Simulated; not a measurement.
# From PBEsol to G0W0: HfS2/PtSSe (heterobilayer)

How far does one-shot GW move the PBEsol gap of HfS2/PtSSe (heterobilayer)?

Program: an electronic-structure code. Level of theory: PBEsol, then G0W0 on it, plane waves, PAW. Results are calculated unless marked as measured.

### Step 1. The starting structure

The cell holds 6 atoms: 1 Hf, 3 S, 1 Pt and 1 Se. Cell: a = 3.577 Å, b = 3.577 Å, c = 40.700 Å, α = 90.0°, β = 90.0°, γ = 120.0°. Regions: layer 1 (HfS2), 3 atoms (1 Hf and 2 S); layer 2 (PtSSe), 3 atoms (1 Pt, 1 S and 1 Se). Vacuum lies along c.

The structure was relaxed with PBEsol-D3(BJ). The runs that relaxed it are not among those shown. Spin-orbit coupling is left out unless a step names it. The Coulomb interaction is cut off across the vacuum.

The logs state that the PAW files were generated under PBE.

### Step 2. Bands along the symmetry lines

Levels along a band path and on the mesh show where this functional puts the band edges.

This step: DFT, PBEsol, plane waves, PAW; PAW set soft_1.

input.yaml

```yaml
crystal:
  lattice:
    - [3.5770838077, 0.0, 0.0]
    - [-1.7885419038, 3.0978454489, 0.0]
    - [0.0, 0.0, 40.7]
  atoms:
    - { symbol: Hf, position: [0.0, 0.0, 0.4278543638] }
    - { symbol: S, position: [0.3333333333, 0.6666666667, 0.4634121581] }
    - { symbol: S, position: [0.6666666667, 0.3333333333, 0.3922123307] }
    - { symbol: Pt, position: [0.6666666667, 0.3333333333, 0.5780899017] }
    - { symbol: S, position: [0.0, 0.0, 0.6077876693] }
    - { symbol: Se, position: [0.3333333333, 0.6666666667, 0.5450928994] }
  periodic: [true, true, false]
kpoints:
  mp_grid: { grid: [6, 6, 1] }
  band_path:
    path:
      - [0, 0, 0]
      - [0.5, 0, 0]
      - [0.3333333333333, 0.3333333333333, 0]
      - [0, 0, 0]
    npoints: 10
hamiltonian:
  xc: pbesol
  pseudopotentials: { kind: paw, paw: { folder: soft_1 }, xc_functional: pbe }
scf:
  occupations: { method: fermi_dirac, width: 0.02 }
  n_extra_bands: 6
output:
  eigenvalues: true
  write_density: true
  write_potential: true
  elf: true
  volumetric_format: npy
```

On the command line:

```
$ dft run input.yaml --threads 4 --pin off --max-ram 17510MiB --backend cpu --events-out ev --progress --plain --runs-dir out
```

Numbers of over 12 decimals in the logs are rounded to 6 here.

The log of the run:

```text
scf.n_extra_bands = 6 over 39 filled bands (N_el = 78.0): the run solves 45 bands
Engine: dft, aarch64-unknown-linux-gnu
Pseudopotentials: kind: paw
Pseudopotential: Hf, paw, valence charge 26, recommended cutoff 420 eV (normal), soft_1/Hf.paw
Pseudopotential: S, paw, valence charge 6, recommended cutoff 420 eV (normal), soft_1/S.paw
Pseudopotential: Pt, paw, valence charge 18, recommended cutoff 420 eV (normal), soft_1/Pt.paw
Pseudopotential: Se, paw, valence charge 16, recommended cutoff 420 eV (normal), soft_1/Se.paw
Functional definition: PBEsol
  exchange = pbesol_x
  correlation = pbesol_c
Crystal: 6 atoms, lattice volume = 451.007 Å³
Basis set: ecut = 420 eV, 8663 PW (Γ)
Bands: 45, of which v1, the nominal top of the filled ones, is band 39 counted from 1 (38 counted from 0)
Symmetry: 6 space group operations
Space group: P3m1 (ITA 156), of the structure as read, at distance tolerance 7.7e-5 Å
k-points: 7 of 36 (time reversal used)
Non-local potential: Hf, projectors of the file, l = 0: 3, l = 1: 2, l = 2: 2, l = 3: 3
Non-local potential: S, projectors of the file, l = 0: 2, l = 1: 2, l = 2: 1
Non-local potential: Pt, projectors of the file, l = 0: 3, l = 1: 2, l = 2: 2, l = 3: 1
Non-local potential: Se, projectors of the file, l = 0: 2, l = 1: 2, l = 2: 3, l = 3: 1
PAW form: soft (Blöchl's): semilocal exchange-correlation on the pseudo side does not see the compensation charge
PAW frozen core: Hf, regenerated for the run's functional, and the local potential with it (the file was generated under x = pbe(κ = 0.804, μ = 0.219515), c = pbe(β = 0.066725))
PAW frozen core: S, regenerated for the run's functional, and the local potential with it (the file was generated under x = pbe(κ = 0.804, μ = 0.219515), c = pbe(β = 0.066725))
PAW frozen core: Pt, regenerated for the run's functional, and the local potential with it (the file was generated under x = pbe(κ = 0.804, μ = 0.219515), c = pbe(β = 0.066725))
PAW frozen core: Se, regenerated for the run's functional, and the local potential with it (the file was generated under x = pbe(κ = 0.804, μ = 0.219515), c = pbe(β = 0.066725))
PAW one-centre angular grid: Hf, 590 points (default); XC on 64 Gauss nodes
PAW one-centre angular grid: S, 110 points (default); XC on 64 Gauss nodes
PAW one-centre angular grid: Pt, 590 points (default); XC on 64 Gauss nodes
PAW one-centre angular grid: Se, 590 points (default); XC on 64 Gauss nodes
Initial density: superposition of atomic densities (neutral atoms: chi_scale 0, normalization atom)
Initial wavefunctions: pseudopotential atomic-orbital guess
Functional: x = pbesol(κ = 0.804, μ = 0.123457), c = pbesol(β = 0.046)
SCF iter   1: F=—  HF=-36070.841092 eV  |F-HF|=—  |Δ(HF+E_count)|=         —  Δρ=3.86e-2  dr2=1.13e1  ethr=3.10e-3  ⟨swp⟩=17.0  Hψ=2200  notcnv=0
preconditioner: auto → LDOS  [insulator: Δε(μ)=0.147 eV  Ē_g=9.766 eV  σ=0.020 eV  W_gap=0.62  n_scr=44 (ndim 8)  ℏωp=12.6 eV  f_vac=0.699  D(μ)=5.76/eV (n_scr^D=18)  ε∞_Penn≈2.7  β→1.0]
SCF iter   2: F=—  HF=-36069.544383 eV  |F-HF|=—  |Δ(HF+E_count)|=    1.30e0  Δρ=2.31e-2  dr2=2.17e0  ethr=3.10e-3  ⟨swp⟩=4.0  Hψ=846  notcnv=0  defer=8
SCF iter   3: F=—  HF=-36069.004456 eV  |F-HF|=—  |Δ(HF+E_count)|=   5.40e-1  Δρ=7.37e-3  dr2=5.54e-1  ethr=2.78e-3  ⟨swp⟩=4.0  Hψ=864  notcnv=0  defer=8
SCF iter   4: F=—  HF=-36068.883896 eV  |F-HF|=—  |Δ(HF+E_count)|=   1.21e-1  Δρ=2.64e-3  dr2=1.03e-1  ethr=7.11e-4  ⟨swp⟩=4.1  Hψ=697  notcnv=0  defer=8
SCF iter   5: F=—  HF=-36068.869173 eV  |F-HF|=—  |Δ(HF+E_count)|=   1.47e-2  Δρ=1.18e-3  dr2=1.46e-2  ethr=1.31e-4  ⟨swp⟩=4.1  Hψ=637  notcnv=0  defer=8
SCF iter   6: F=—  HF=-36068.868057 eV  |F-HF|=—  |Δ(HF+E_count)|=   1.12e-3  Δρ=4.21e-4  dr2=2.95e-3  ethr=1.87e-5  ⟨swp⟩=3.9  Hψ=725  notcnv=0  defer=8
SCF iter   7: F=—  HF=-36068.868041 eV  |F-HF|=—  |Δ(HF+E_count)|=   1.60e-5  Δρ=1.74e-4  dr2=4.90e-4  ethr=3.78e-6  ⟨swp⟩=2.9  Hψ=536  notcnv=0  defer=8
SCF iter   8: F=—  HF=-36068.868134 eV  |F-HF|=—  |Δ(HF+E_count)|=   9.30e-5  Δρ=6.50e-5  dr2=2.32e-4  ethr=6.29e-7  ⟨swp⟩=2.6  Hψ=577  notcnv=0  defer=8
SCF iter   9: F=—  HF=-36068.868134 eV  |F-HF|=—  |Δ(HF+E_count)|=   9.22e-7  Δρ=4.84e-5  dr2=1.13e-4  ethr=2.98e-7  ⟨swp⟩=2.4  Hψ=457  notcnv=0  defer=8
SCF iter  10: F=—  HF=-36068.868101 eV  |F-HF|=—  |Δ(HF+E_count)|=   3.37e-5  Δρ=2.26e-5  dr2=1.63e-5  ethr=1.44e-7  ⟨swp⟩=2.7  Hψ=460  notcnv=0  defer=8
SCF iter  11: F=—  HF=-36068.868305 eV  |F-HF|=—  |Δ(HF+E_count)|=   2.04e-4  Δρ=1.44e-5  dr2=9.32e-7  ethr=2.09e-8  ⟨swp⟩=3.1  Hψ=553  notcnv=0  defer=8
SCF iter  12: F=—  HF=-36068.868307 eV  |F-HF|=—  |Δ(HF+E_count)|=   1.93e-6  Δρ=6.33e-6  dr2=4.89e-7  ethr=1.20e-9  ⟨swp⟩=3.0  Hψ=626  notcnv=0  defer=8
SCF iter  13: F=-36068.868307 eV  HF=-36068.868307 eV  |F-HF|=3.36e-8  |Δ(HF+E_count)|=   1.87e-7  Δρ=1.81e-6  dr2=3.61e-8  ethr=1.28e-10  ⟨swp⟩=18.7  Hψ=1508  notcnv=0
SCF 1 converged in 13 iterations: F = -36068.868307 eV  dr2 = 3.61e-8
  greatest PAW one-centre occupation: 1.000 electrons in one spin orbital (limit 2), on the Pt atom at site 3 (counted from 0), in its partial waves of l = 0
NSCF: frozen V_eff on 31 k-points
WARN: The output density's exchange-correlation potential varies sharply where the density is thin. Do not read a vacuum level from v_tot or v_xc, or from such a field of the output density. On a cell that repeats whose density bears no net charge and no dipole along the vacuum's axis use v_es (v_loc + v_h of the components); under efield.dipole_correction with no amplitude use v_es + v_field, which holds any externa [...]
SCF converged after 13 iterations
Free energy (F): -36068.868307 eV
Harris-Foulkes:  -36068.868307 eV  (|F-HF|=3.36e-8)
Internal energy: -36068.868307 eV  (E = F + TS)
E sigma→0 (E₀):  -36068.868307 eV
Entropy (-TS):   -0.000000 eV (-0.000 meV/atom)
Fermi energy:    -5.779189 eV
--- Per-component energies (eV) ---
  E_band       = -2137.382356
  E_kinetic    = 1430.805608
  E_local      = -346523.222532  (includes V_loc(G=0)·N_el)
  E_nonlocal   = 26.233452
  E_hartree    = 172197.045588
  E_xc         = -844.040550
  E_vxc        = -863.308278  (∫ρ·V_xc dr)
  E_paw        = -20786.178384  (= ΣΔE_a)
  E_vpaw       = -601.960334  (= ΣTr[D̂ρ^β])
  E_aug_tail   = 0.000831  (compensation charges beyond the density's cutoff)
  E_ewald      = 158427.755293
  E_core_change = 2.732387  (= ΣΔE_core)
  E_smearing   = -0.000000  (= −TS)
  E_closure    = 0.000000  (closes the sum)
  Σ components = -36068.868307   (vs F -36068.868307, Δ=0.00e0)
--- Band table (eV; the first three rows and the last of 7) ---
  k-point 0: bands = [... 35 lower, -6.5331, -6.5331, -6.2114, -6.2114, -4.5600, -4.5600, -3.7974, -2.8992, ... 2 higher]
  k-point 1: bands = [... 35 lower, -7.1617, -6.2664, -6.2188, -6.1241, -4.7110, -4.2657, -3.7331, -3.2655, ... 2 higher]
  k-point 2: bands = [... 35 lower, -7.6187, -7.3189, -6.9678, -6.6082, -5.2913, -4.0456, -3.3294, -2.7658, ... 2 higher]
  k-point 6: bands = [... 35 lower, -8.4722, -8.4280, -7.0446, -6.8684, -4.4466, -3.9039, -3.7497, -2.9583, ... 2 higher]
```

Elapsed: 15 s, on 4 threads of Arm Neoverse V1, shared host; peak memory 1 GiB.

In the SCF lines HF is the Harris–Foulkes energy and dr2 the Hartree energy of the density residual, in eV; the loop may stop once dr2 is under the threshold and the program's other checks hold. Hψ counts applications of the Hamiltonian.

Numbers from this step:

| Property | Result |
| --- | --- |
| filled bands | 39 |
| gap | 0.5837 eV |
| valence top at | k = (0.133, 0.133, 0.000) |
| conduction bottom at | M |
| least direct gap | 1.227 eV |
| cell height | 40.70 Å |
| thickness between outer atoms | 8.774 Å |
| ionisation potential (top face) | 6.299 eV |
| electron affinity (top face) | 5.715 eV |

Over mesh and path the gap is 0.584 eV, from k = (0.133, 0.133, 0.000) to k = (0.500, 0.000, 0.000). The least direct gap found is 1.227 eV, at k = (0.250, 0.000, 0.000). The program's warnings for this run: xc potential rough in thin density.

Electronic bands along the path, in eV, zero at the top of the highest nominally filled band:

| point | band 36 | band 37 | band 38 | band 39 | band 40 | band 41 | band 42 | band 43 |
| --- | --- | --- | --- | --- | --- | --- | --- | --- |
| Γ | -0.46 | -0.46 | -0.14 | -0.14 | 1.51 | 1.51 | 2.27 | 3.17 |
| halfway | -1.30 | -0.51 | -0.40 | -0.20 | 1.03 | 1.59 | 2.68 | 2.88 |
| M | -1.99 | -1.78 | -1.54 | -1.41 | 0.58 | 2.73 | 2.88 | 3.75 |
| halfway | -2.33 | -2.00 | -1.24 | -0.88 | 1.47 | 1.98 | 2.56 | 3.48 |
| K | -2.40 | -2.36 | -0.97 | -0.80 | 1.62 | 2.17 | 2.32 | 3.11 |
| halfway | -1.34 | -0.88 | -0.59 | -0.02 | 1.74 | 1.85 | 1.99 | 2.27 |
| Γ | -0.46 | -0.46 | -0.14 | -0.14 | 1.51 | 1.51 | 2.27 | 3.17 |

ELF in the ca plane at fractional y = 0.000, with atoms of Hf and S within 0.2 Å of it. It is the smooth field of the valence electrons, not physical close to the nuclei.

Ten even steps from '0' (0.00) to '9' (0.93), each cell a mean:
```
00000000010278984000000000000025732799863100
00000001233136652233100001221124788998742000
00000024677421113676410034554322467665310000
00000146788752136887620157776433322110000000
00000246888753247888620157776433321000000000
00000135778631125787520146665322344432100000
00000012455223322454200013333223688887521000
00000000111168873111000000000125865899852100
00000000000279984000000000000025610599863100
```
Columns run along c (16.0 Å, from fractional 0.31 to 0.70 of the cell), rows up along a (3.6 Å). Atoms in or near the plane, at fractional coordinates: Hf at (0.43, 0.00), S at (0.61, 0.00).

Valence density in the ca plane at fractional y = 0.000, with atoms of Hf and S within 0.2 Å of it. It is the smooth field of the valence electrons, not physical close to the nuclei.

Ten steps, logarithmic in the rise over the least value, from '0' (0 e/Å³) to '9' (47 e/Å³), each cell a mean:
```
00001379741000000000000011212210000000000000
00000134320000000000000011222100000000000000
00001111111000000000011111111000000000000000
00111100011110000001111111100000000000000000
00111100011110000001111111100000000000000000
00011100001100000000111111100000000000000000
00000112210000000000000011111100000000000000
00000257631000000000000011222210000000000000
00001389841000000000000012212210000000000000
```
Columns run along c (16.0 Å, from fractional 0.37 to 0.76 of the cell), rows up along a (3.6 Å). Atoms in or near the plane, at fractional coordinates: Hf at (0.43, 0.00), S at (0.61, 0.00).

### Step 3. The quasiparticle correction

G0W0 replaces the xc potential by a self-energy built once from the orbitals of the start. Levels are corrected in the window of bands that the input names, at points of the mesh.

This step: G0W0 on PBEsol, plane waves, PAW; PAW set soft_1.

input.yaml, the sections that differ from step 2:

```yaml
kpoints:
  mp_grid: { grid: [6, 6, 1] }
scf:
  occupations: { method: fixed }
  convergence: { dr2_threshold: 1.0e-10 }
gw:
  n_empty_bands: 665
  ecut_chi: 75.0
  qp_bands: [v2, c2]
  qp_kpoints: band_edges
  screening: { model: contour_deformation }
# crystal, hamiltonian: as in step 2
# output: removed
```

The log of the run:

```text
[...]
Crystal: 6 atoms, lattice volume = 451.007 Å³
Basis set: ecut = 420 eV, 8663 PW (Γ)
Bands: 47, of which v1, the nominal top of the filled ones, is band 39 counted from 1 (38 counted from 0)
Symmetry: 6 space group operations
[...]
k-points: 7 of 36 (time reversal used)
[...]
SCF iter   1: F=—  HF=-36070.794823 eV  |F-HF|=—  |Δ(HF+E_count)|=         —  Δρ=3.78e-2  dr2=8.29e0  ethr=3.10e-3  ⟨swp⟩=7.0  Hψ=1569  notcnv=0  defer=38
[...]
SCF iter  18: F=-36068.868307 eV  HF=-36068.868307 eV  |F-HF|=5.82e-11  |Δ(HF+E_count)|=  5.82e-11  Δρ=4.97e-8  dr2=1.54e-11  ethr=1.00e-12  ⟨swp⟩=23.7  Hψ=1982  notcnv=0
SCF 1 converged in 18 iterations: F = -36068.868307 eV  dr2 = 1.54e-11
[...]
NSCF: frozen V_eff on 7 k-points
G₀W₀ screening: q 1/7
[... further progress lines ...]
SCF converged after 18 iterations
Free energy (F): -36068.868307 eV
[...]
Internal energy: -36068.868307 eV  (E = F + TS)
E sigma→0 (E₀):  -36068.868307 eV
Fermi energy:    -6.089077 eV
[...]
--- Band table (eV; the first three rows and the last of 7) ---
  k-point 0: bands = [... 35 lower, -6.5331, -6.5331, -6.2114, -6.2114, -4.5600, -4.5600, -3.7974, -2.8991, ... 4 higher]
  k-point 1: bands = [... 35 lower, -7.1616, -6.2664, -6.2188, -6.1241, -4.7110, -4.2657, -3.7331, -3.2654, ... 4 higher]
  k-point 2: bands = [... 35 lower, -7.6187, -7.3189, -6.9678, -6.6082, -5.2912, -4.0456, -3.3294, -2.7658, ... 4 higher]
  k-point 6: bands = [... 35 lower, -8.4721, -8.4280, -7.0446, -6.8683, -4.4465, -3.9038, -3.7496, -2.9582, ... 4 higher]
  ° read free of the cell's end (the report's vacuum.weakly_bound_levels)
--- G₀W₀: contour deformation, 8 samples at zero and on the imaginary axis and 1 off it, 36 q-points, 665 empty bands' worth ---
  eigenvalues of the whole cell's RPA ε∞ on this k-mesh (on a slab, of 1 + 4πα/V) = 1.2353, 4.8374, 4.8374; static W/v taken at q = 0 is 0.379317
  gw.qp_kpoints: band_edges: 7 of 7 stored k-points solved, in 1 pass; an edge of the gap read off the rows below is read off those points alone
    ik  band        ε_KS         Σx   Σc(E_QP)       V_xc       Z   E_QP_lin       E_QP  E_QP is
     0    38     -6.2114   -18.1583     1.4668   -16.4782  0.7207    -6.4262    -6.4247  root
     0    39     -6.2114   -18.1583     1.4668   -16.4782  0.7207    -6.4262    -6.4247  root
     0    40     -4.5600   -10.8621    -4.5396   -16.1310  0.7313    -3.8089    -3.8306  root
     0    41     -4.5600   -10.8621    -4.5396   -16.1310  0.7313    -3.8089    -3.8306  root
     1    38     -6.2188   -20.0246     1.8597   -17.9514  0.7216    -6.4338    -6.4323  root
     1    39     -6.1241   -21.0234     2.3080   -18.4570  0.7115    -6.3848    -6.3824  root
     1    40     -4.7110   -10.6905    -4.2343   -15.5864  0.7319    -4.0339    -4.0494  root
     1    41     -4.2657   -16.0176    -2.8073   -19.3964  0.7313    -3.6829    -3.6942  root
     2    38     -6.9678   -22.0709     2.5762   -19.2625  0.7105    -7.2023    -7.2000  root
     2    39     -6.6082   -21.2184     2.4600   -18.5079  0.7048    -6.8600    -6.8586  root
     2    40     -5.2912   -10.5342    -3.8451   -14.9785  0.7377    -4.6793    -4.6920  root
     2    41     -4.0456   -16.3578    -3.0057   -19.9387  0.7224    -3.4579    -3.4703  root
     3    38     -7.6093   -18.6759     2.3424   -15.8503  0.7165    -8.1012    -8.0924  root
     3    39     -7.4812   -17.8146     2.3081   -15.1936  0.6830    -7.7998    -7.7940  root
     3    40     -5.4863   -10.5511    -3.7151   -14.8522  0.7374    -4.8883    -4.9003  root
     3    41     -3.3420   -17.1235    -3.4826   -21.2203  0.7026    -2.7070    -2.7277  root
     4    38     -6.6608   -23.1003     2.7815   -20.0738  0.7108    -6.9073    -6.9057  root
     4    39     -6.0891   -20.2322     2.0504   -17.9349  0.7167    -6.3380    -6.3360  root
     4    40     -4.3303   -13.8368    -3.4559   -17.8940  0.7291    -3.7161    -3.7290  root
     4    41     -4.2209   -12.4791    -3.8949   -16.9935  0.7246    -3.5867    -3.6014  root
     5    38     -7.4433   -21.5483     2.8373   -18.4419  0.6931    -7.7155    -7.7123  root
     5    39     -6.6448   -22.9093     2.7689   -19.8987  0.7086    -6.8881    -6.8865  root
     5    40     -4.5391   -11.1738    -3.9921   -15.7678  0.7293    -3.9230    -3.9372  root
     5    41     -4.1948   -15.5496    -3.0228   -19.1341  0.7242    -3.6209    -3.6331  root
     6    38     -7.0446   -24.8500     3.2094   -21.4135  0.7065    -7.2733    -7.2716  root
     6    39     -6.8683   -25.4898     3.4961   -21.7507  0.6980    -7.1148    -7.1114  root
     6    40     -4.4465   -15.7209    -3.0400   -19.3222  0.7257    -3.8744    -3.8852  root
     6    41     -3.9038   -15.8601    -3.3074   -19.7861  0.7198    -3.2696    -3.2852  root
```

Elapsed: 20 min, on 4 threads; peak memory 9 GiB.

Numbers from this step:

```
bands summed                                    : 704
plane waves in the screening matrix             : 711
q-points in the mesh                            : 36
G0W0 gap over the corrected points              : 1.436 eV
k of the valence top                            : 0.1667, 0.1667, 0
k of the conduction bottom                      : 0, -0.5, 0
starting gap on the mesh                        : 0.6028 eV
Z at the valence top                            : 0.7167
Z at the conduction bottom                      : 0.7374
least direct G0W0 gap over the corrected points : 2.167 eV
```

Over all 7 irreducible mesh points the G0W0 gap is 1.436 eV, from k = (0.167, 0.167, 0.000) to k = (0.000, -0.500, 0.000). The PBEsol gap of this run on the mesh is 0.603 eV. The two states that bound the G0W0 gap lie that far apart at the start, so the correction of the gap is 1.436 − 0.603 = +0.833 eV. The program's warnings for this run: metallic iterate.

Labels follow the order of the start: v1 is the top filled band, c1 the lowest empty one; levels that stay degenerate share a row, the window can cut a multiplet, doubted levels are not marked in this list, bands outside the window were not corrected, and the list may be a part of the corrected levels. The levels before and after the correction (eV, zero at the valence-band top of each column):

```
           conduction bottom  valence top
Kohn-Sham               0.60         0.00
     G0W0               1.44         0.00
```

```
                        level  occupation  energy (eV)
Kohn-Sham       (0 -0.5 0) v2           2       -1.520
Kohn-Sham       (0 -0.5 0) v1           2       -1.392
Kohn-Sham       (0 -0.5 0) c1           0        0.603
Kohn-Sham       (0 -0.5 0) c2           0        2.747
Kohn-Sham  (0.167 0.167 0) v2           2       -0.572
Kohn-Sham  (0.167 0.167 0) v1           2        0.000
Kohn-Sham  (0.167 0.167 0) c1           0        1.759
Kohn-Sham  (0.167 0.167 0) c2           0        1.868
     G0W0       (0 -0.5 0) v2           2       -1.756
     G0W0       (0 -0.5 0) v1           2       -1.458
     G0W0       (0 -0.5 0) c1           0        1.436
     G0W0       (0 -0.5 0) c2           0        3.608
     G0W0  (0.167 0.167 0) v2           2       -0.570
     G0W0  (0.167 0.167 0) v1           2        0.000
     G0W0  (0.167 0.167 0) c1           0        2.607
     G0W0  (0.167 0.167 0) c2           0        2.735
```

The parts of the quasiparticle energy for the two states that bound the G0W0 gap, in eV on the run's own scale (QP = start + Σx + Σc − Vxc, with Σc at the quasiparticle energy):

```
             edge                       k  band   start       Σx      Σc      Vxc      Z      QP
      valence top   (0.167, 0.167, 0.000)    39  −6.089  −20.232   2.050  −17.935  0.717  −6.336
conduction bottom  (0.000, -0.500, 0.000)    40  −5.486  −10.551  −3.715  −14.852  0.737  −4.900
```

[end of part 1 of 2]

[Paths, hosts, dates, memory and timing lines, banners, echoed tables and standing remarks are left out of the program output.]

[Logs are printed without paths, hosts, clocks, repeated set-up lines and the standing remarks that a program may print on its own settings, such as how far it seeks lower states.]

[Runs of the session that timed out or met a known fault of the program may be left out.]

[Cells called generated may have been cut or substituted from an entry of the Crystallography Open Database or the Materials Project.]

[Hosts, paths, dates, database ids (printed as entryN), source tags and the programs' standing remarks are cut or masked in the printed files.]
